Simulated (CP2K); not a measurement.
**Near-edge X-ray absorption of hexafluoroethane by TDDFT**

Aim: the absorption lines of gas-phase hexafluoroethane (F K edge), atom by atom, and how they depend on functional, basis and the core-level correction.

Program: CP2K 2026.2. Level of theory: linear-response TDDFT with core-valence separation, all-electron GAPW. Results are calculated unless marked as measured.

This is a report of a sequence of runs, with most program output left out.

### Step 1. Set-up

Bond lengths: F1–C2 1.357 Å, C2–F3 1.357 Å, C2–F4 1.357 Å, C2–C5 1.530 Å, C5–F6 1.357 Å, C5–F7 1.357 Å, C5–F8 1.357 Å. Angles: F1–C2–F3 106.8°, F1–C2–F4 106.8°, F1–C2–C5 112.0°, F3–C2–F4 106.8°, F3–C2–C5 112.0°, F4–C2–C5 112.0°, C2–C5–F6 112.0°, C2–C5–F7 112.0°, C2–C5–F8 112.0°, F6–C5–F7 106.8°, F6–C5–F8 106.8°, F7–C5–F8 106.8°.

### Step 2. Geometry

The start structure is a rough guess, built from the bonding pattern.

The input, run.inp:

```
&GLOBAL
  PROJECT mol
  RUN_TYPE GEO_OPT
  PRINT_LEVEL LOW
  PREFERRED_DIAG_LIBRARY SCALAPACK
&END GLOBAL
&MOTION
  &GEO_OPT
    OPTIMIZER BFGS
    MAX_ITER 60
    MAX_FORCE 6.0E-4
    MAX_DR 6.0E-3
    RMS_DR 3.0E-3
  &END GEO_OPT
&END MOTION
&FORCE_EVAL
  &DFT
    BASIS_SET_FILE_NAME BASIS_MOLOPT_UZH
    POTENTIAL_FILE_NAME POTENTIAL_UZH
    CHARGE 0
    &MGRID
      CUTOFF 320
      REL_CUTOFF 40
    &END MGRID
    &SCF
      EPS_SCF 1.0E-6
      MAX_SCF 60
    &END SCF
    &XC
      &XC_FUNCTIONAL PBE
      &END XC_FUNCTIONAL
    &END XC
  &END DFT
  &SUBSYS
    &CELL
      ABC 10 10 10
      PERIODIC XYZ
    &END CELL
    &TOPOLOGY
      &CENTER_COORDINATES
      &END CENTER_COORDINATES
    &END TOPOLOGY
    &COORD
      F     1.428700   -0.298300   -1.036900
      C     0.752500   -0.069100    0.117600
      F     1.285800    1.050400    0.669800
      F     1.044000   -1.097300    0.954600
      C    -0.752500    0.069100   -0.117600
      F    -1.044000    1.097300   -0.954500
      F    -1.285800   -1.050400   -0.669800
      F    -1.428700    0.298300    1.036900
    &END COORD
    &KIND F
      BASIS_SET TZV2P-MOLOPT-PBE-GTH-q7
      POTENTIAL GTH-PBE-q7
    &END KIND
    &KIND C
      BASIS_SET TZV2P-MOLOPT-PBE-GTH-q4
      POTENTIAL GTH-PBE-q4
    &END KIND
  &END SUBSYS
&END FORCE_EVAL
```

The run is started by

```
$ OMP_NUM_THREADS=2 cp2k.psmp -i run.inp -o run.out
```

The job ended after 3.8 min (2 threads of Arm Neoverse V2, shared host; peak memory 0.6 GiB; 7 min of CPU time).

The optimisation converged. Bond lengths (Å): F1–C2 1.352, C2–F3 1.354, C2–F4 1.353, C2–C5 1.568, C5–F6 1.357, C5–F7 1.353, C5–F8 1.349.

### Step 3. F K edge, PBEh(45%), aug-cc-pVDZ

One atom of each bonding pattern is excited: F1 (bonded to C), counted 6 times.

The input, run.inp:

```
&GLOBAL
  PROJECT mol
  RUN_TYPE ENERGY
  PRINT_LEVEL LOW
  PREFERRED_DIAG_LIBRARY SCALAPACK
&END GLOBAL
&FORCE_EVAL
  &DFT
    BASIS_SET_FILE_NAME EMSL_BASIS_SETS
    POTENTIAL_FILE_NAME POTENTIAL
    AUTO_BASIS RI_XAS MEDIUM
    CHARGE 0
    &MGRID
      CUTOFF 300
      REL_CUTOFF 50
      NGRIDS 5
    &END MGRID
    &QS
      METHOD GAPW
    &END QS
    &POISSON
      PERIODIC NONE
      PSOLVER WAVELET
    &END POISSON
    &SCF
      SCF_GUESS ATOMIC
      EPS_SCF 1.0E-07
      MAX_SCF 60
    &END SCF
    &XC
      &XC_FUNCTIONAL
        &HYB_GGA_XC_PBEH
          _BETA 0.45
        &END HYB_GGA_XC_PBEH
      &END XC_FUNCTIONAL
      &HF
        FRACTION 0.45
        &MEMORY
          MAX_MEMORY 3600
        &END MEMORY
      &END HF
    &END XC
    &XAS_TDP
      &DONOR_STATES
        DEFINE_EXCITED BY_INDEX
        ATOM_LIST 1
        STATE_TYPES 1s
        N_SEARCH 8
        LOCALIZE
      &END DONOR_STATES
      TAMM_DANCOFF T
      N_EXCITED 30
      GRID F 150 200
      &KERNEL
        RI_REGION 3
        &XC_FUNCTIONAL
          &HYB_GGA_XC_PBEH
            _BETA 0.45
          &END HYB_GGA_XC_PBEH
        &END XC_FUNCTIONAL
        &EXACT_EXCHANGE
          FRACTION 0.45
        &END EXACT_EXCHANGE
      &END KERNEL
    &END XAS_TDP
    &LOCALIZE
    &END LOCALIZE
  &END DFT
  &SUBSYS
    &CELL
      ABC 11 11 11
      PERIODIC NONE
    &END CELL
    &TOPOLOGY
      &CENTER_COORDINATES
      &END CENTER_COORDINATES
    &END TOPOLOGY
    &COORD
      F     1.421683   -0.303968   -1.030365
      C     0.769024   -0.075234    0.131873
      F     1.237293    1.058599    0.705782
      F     1.023297   -1.111649    0.963661
      C    -0.768519    0.073474   -0.136161
      F    -1.008252    1.106943   -0.982095
      F    -1.259693   -1.066586   -0.674908
      F    -1.414833    0.318421    1.022214
    &END COORD
    &KIND F
      BASIS_SET aug-cc-pVDZ
      POTENTIAL ALL
    &END KIND
    &KIND C
      BASIS_SET aug-cc-pVDZ
      POTENTIAL ALL
    &END KIND
  &END SUBSYS
&END FORCE_EVAL
```

Run time: 38 s. Hardware: 2 threads; peak memory 1.7 GiB; 67 s of CPU time.

184 basis functions. The leading line of an atom is its first one with 35 % of the strongest within 2.5 eV of its lowest line over the strength cut. The first lines with a strength over 0.0015, states within 0.01 eV together:

```csv
atom,energy (eV),states,"strength, one atom"
"F1 (bonded to C), 6 alike",684.37,1,0.0377
,686.33,1,0.0082
,686.42,1,0.0050
,687.15,1,0.0107
,688.72,1,0.0019
,688.93,1,0.0037
,689.84,1,0.0027
```

On this uncorrected scale the thresholds (GW2X ionisation energy less its shift, from the run below) lie at F1 687.9 eV; lines above them are discretised continuum.

Broadened with Gaussians of full width 0.5 eV, alike atoms added (oscillator strength per eV; rows of zeros left out):

```csv
E (eV),sum
683.75,0.006
684.00,0.092
684.25,0.358
684.50,0.354
684.75,0.089
685.00,0.006
685.75,0.003
686.00,0.036
686.25,0.127
686.50,0.120
686.75,0.050
687.00,0.094
687.25,0.112
687.50,0.045
687.75,0.013
688.00,0.004
688.25,0.006
688.50,0.029
688.75,0.066
689.00,0.057
689.25,0.016
689.50,0.011
689.75,0.038
690.00,0.051
690.25,0.027
690.50,0.018
690.75,0.039
691.00,0.074
691.25,0.146
691.50,0.115
691.75,0.037
692.00,0.010
692.25,0.008
692.50,0.007
692.75,0.006
693.00,0.010
693.25,0.016
693.50,0.025
693.75,0.020
694.00,0.018
694.25,0.009
694.50,0.003
694.75,0.003
```

### Step 4. GW2X correction, F K edge

Changed: GW2X switched on. The orbitals of the earlier run with this functional and basis are copied in, so most of the SCF is skipped.

Changes to run.inp since step 3:

```diff
@@ -25,3 +25,3 @@
     &SCF
-      SCF_GUESS ATOMIC
+      SCF_GUESS RESTART
       EPS_SCF 1.0E-07
@@ -64,2 +64,4 @@
       &END KERNEL
+      &GW2X
+      &END GW2X
     &END XAS_TDP
```

It took 18 s on 2 threads; peak memory 1.7 GiB.

The closing ENERGY line (-672.430 Ha) differs from the SCF total energy (-674.725 Ha); it is printed after the GW2X step and isn't used here.

Against PBEh(45%) in aug-cc-pVDZ, the leading line moves by +6.65 eV, to 691.02 eV.

```csv
atom,GW2X shift (eV),core ionisation energy (eV),leading line (eV),term value (eV)
F1,6.65,694.58,691.02,3.56
```

### Step 5. Another functional, F K edge

Changed: functional from PBEh(45%) to PBEh(60%).

Changes to run.inp since step 3:

```diff
@@ -32,3 +32,3 @@
         &HYB_GGA_XC_PBEH
-          _BETA 0.45
+          _BETA 0.60
         &END HYB_GGA_XC_PBEH
@@ -36,3 +36,3 @@
       &HF
-        FRACTION 0.45
+        FRACTION 0.6
         &MEMORY
@@ -57,3 +57,3 @@
           &HYB_GGA_XC_PBEH
-            _BETA 0.45
+            _BETA 0.60
           &END HYB_GGA_XC_PBEH
@@ -61,3 +61,3 @@
         &EXACT_EXCHANGE
-          FRACTION 0.45
+          FRACTION 0.6
         &END EXACT_EXCHANGE
```

It took 37 s on 2 threads; peak memory 1.6 GiB; 67 s of CPU time.

Against PBEh(45%) in aug-cc-pVDZ, the leading line moves by +6.38 eV, to 690.75 eV; the strength of F1's goes from 0.0377 to 0.0471. The next line of F1 over the strength cut lies 3.32 eV higher, against 1.96.

### Step 6. GW2X on another functional, F K edge

Changed: functional from PBEh(45%) to PBEh(60%) and GW2X switched on. The orbitals of the earlier run with this functional and basis are copied in, so most of the SCF is skipped.

Changes to run.inp since step 3:

```diff
@@ -25,3 +25,3 @@
     &SCF
-      SCF_GUESS ATOMIC
+      SCF_GUESS RESTART
       EPS_SCF 1.0E-07
@@ -32,3 +32,3 @@
         &HYB_GGA_XC_PBEH
-          _BETA 0.45
+          _BETA 0.60
         &END HYB_GGA_XC_PBEH
@@ -36,3 +36,3 @@
       &HF
-        FRACTION 0.45
+        FRACTION 0.6
         &MEMORY
@@ -57,3 +57,3 @@
           &HYB_GGA_XC_PBEH
-            _BETA 0.45
+            _BETA 0.60
           &END HYB_GGA_XC_PBEH
@@ -61,5 +61,7 @@
         &EXACT_EXCHANGE
-          FRACTION 0.45
+          FRACTION 0.6
         &END EXACT_EXCHANGE
       &END KERNEL
+      &GW2X
+      &END GW2X
     &END XAS_TDP
```

Run time: 17 s. Hardware: 2 threads; peak memory 1.8 GiB.

The closing ENERGY line (-672.442 Ha) differs from the SCF total energy (-674.733 Ha); it is printed after the GW2X step and isn't used here.

Against PBEh(45%) in aug-cc-pVDZ, the leading line moves by +4.68 eV, to 689.05 eV. The next line of F1 over the strength cut lies 3.31 eV higher, against 1.96.

```csv
atom,GW2X shift (eV),core ionisation energy (eV),leading line (eV),term value (eV)
F1,-1.70,694.64,689.05,5.59
```

### Step 7. Another basis, F K edge

Changed: basis from aug-cc-pVDZ to aug-pc-1.

Changes to run.inp since step 3:

```diff
@@ -88,3 +88,3 @@
     &KIND F
-      BASIS_SET aug-cc-pVDZ
+      BASIS_SET aug-pc-1
       POTENTIAL ALL
@@ -92,3 +92,3 @@
     &KIND C
-      BASIS_SET aug-cc-pVDZ
+      BASIS_SET aug-pc-1
       POTENTIAL ALL
```

The job ended after 35 s (2 threads; peak memory 1.7 GiB).

Against PBEh(45%) in aug-cc-pVDZ, the leading line moves by -0.76 eV, to 683.61 eV.

```csv
atom,energy (eV),states,"strength, one atom"
"F1 (bonded to C), 6 alike",683.61,1,0.0391
,685.55,1,0.0077
,685.58,1,0.0058
,686.28,1,0.0094
```

### Step 8. Full TDDFT, F K edge

Changed: the Tamm–Dancoff approximation dropped. The orbitals of the earlier run with this functional and basis are copied in, so most of the SCF is skipped.

Changes to run.inp since step 3:

```diff
@@ -25,3 +25,3 @@
     &SCF
-      SCF_GUESS ATOMIC
+      SCF_GUESS RESTART
       EPS_SCF 1.0E-07
@@ -50,3 +50,3 @@
       &END DONOR_STATES
-      TAMM_DANCOFF T
+      TAMM_DANCOFF F
       N_EXCITED 30
```

Run time: 16 s. Hardware: 2 threads; peak memory 1.6 GiB.

Against PBEh(45%) in aug-cc-pVDZ, the leading lines stay where they were.

### Step 9. A changed run, F K edge

In this try the input is made faulty on purpose, to show what that does.

Changes to run.inp since step 3:

```diff
@@ -25,3 +25,3 @@
     &SCF
-      SCF_GUESS ATOMIC
+      SCF_GUESS RESTART
       EPS_SCF 1.0E-07
@@ -48,3 +48,2 @@
         N_SEARCH 8
-        LOCALIZE
       &END DONOR_STATES
@@ -65,4 +64,2 @@
     &END XAS_TDP
-    &LOCALIZE
-    &END LOCALIZE
   &END DFT
```

Elapsed: 16 s, on 2 threads; peak memory 1.6 GiB.

The input has a fault: the core orbitals of equivalent atoms are not localised. Against PBEh(45%) in aug-cc-pVDZ, the leading line moves by +0.03 eV, to 684.40 eV.

The donor orbital has only 100 % of its charge on the excited atom.

```csv
atom,energy (eV),states,"strength, one atom"
"F1 (bonded to C), 6 alike",684.40,1,0.0388
,686.34,1,0.0085
,686.43,1,0.0051
,687.17,1,0.0106
```

### Step 10. The F K edge level by level

```csv
level,exact exchange (%),F1 (eV)
PBEh(45%),45,684.37
PBEh(60%),60,690.75
PBEh(45%) + GW2X,45,691.02
PBEh(60%) + GW2X,60,689.05
```

Leading lines.

### Step 11. Summary of results

```json
{
  "F 1s ionisation energy, PBEh(45%) + GW2X": "F1 694.58 eV",
  "F K edge, leading lines, PBEh(45%) + GW2X": "F1 691.02 eV"
}
```

With GW2X the ionisation energy of F1 follows the functional less (694.58 and 694.64 eV) than the term value does (3.56 and 5.59 eV). At the F K edge the leading line of F1 moves from 684.4 eV (PBEh(45%)) to 690.8 eV (PBEh(60%)); with GW2X it lies at 691.0 eV (PBEh(45%)) and 689.0 eV (PBEh(60%)). Lines are vertical, at one geometry, with no vibrational structure. GW2X ionisation energies and lines can be off by 1 to 2 eV either way, and a good line position may hide errors that cancel. These values hold no scalar relativity, about 0.7 eV for F 1s. Rydberg lines, and the discretised continuum above threshold, depend on the basis and the box.

[Logs are printed without paths, hosts, clocks, repeated set-up lines and the standing remarks that a program may print on its own settings, such as how far it seeks lower states.]

[Hosts, paths, dates, database ids (printed as entryN), source tags and the programs' standing remarks are cut or masked in the printed files.]
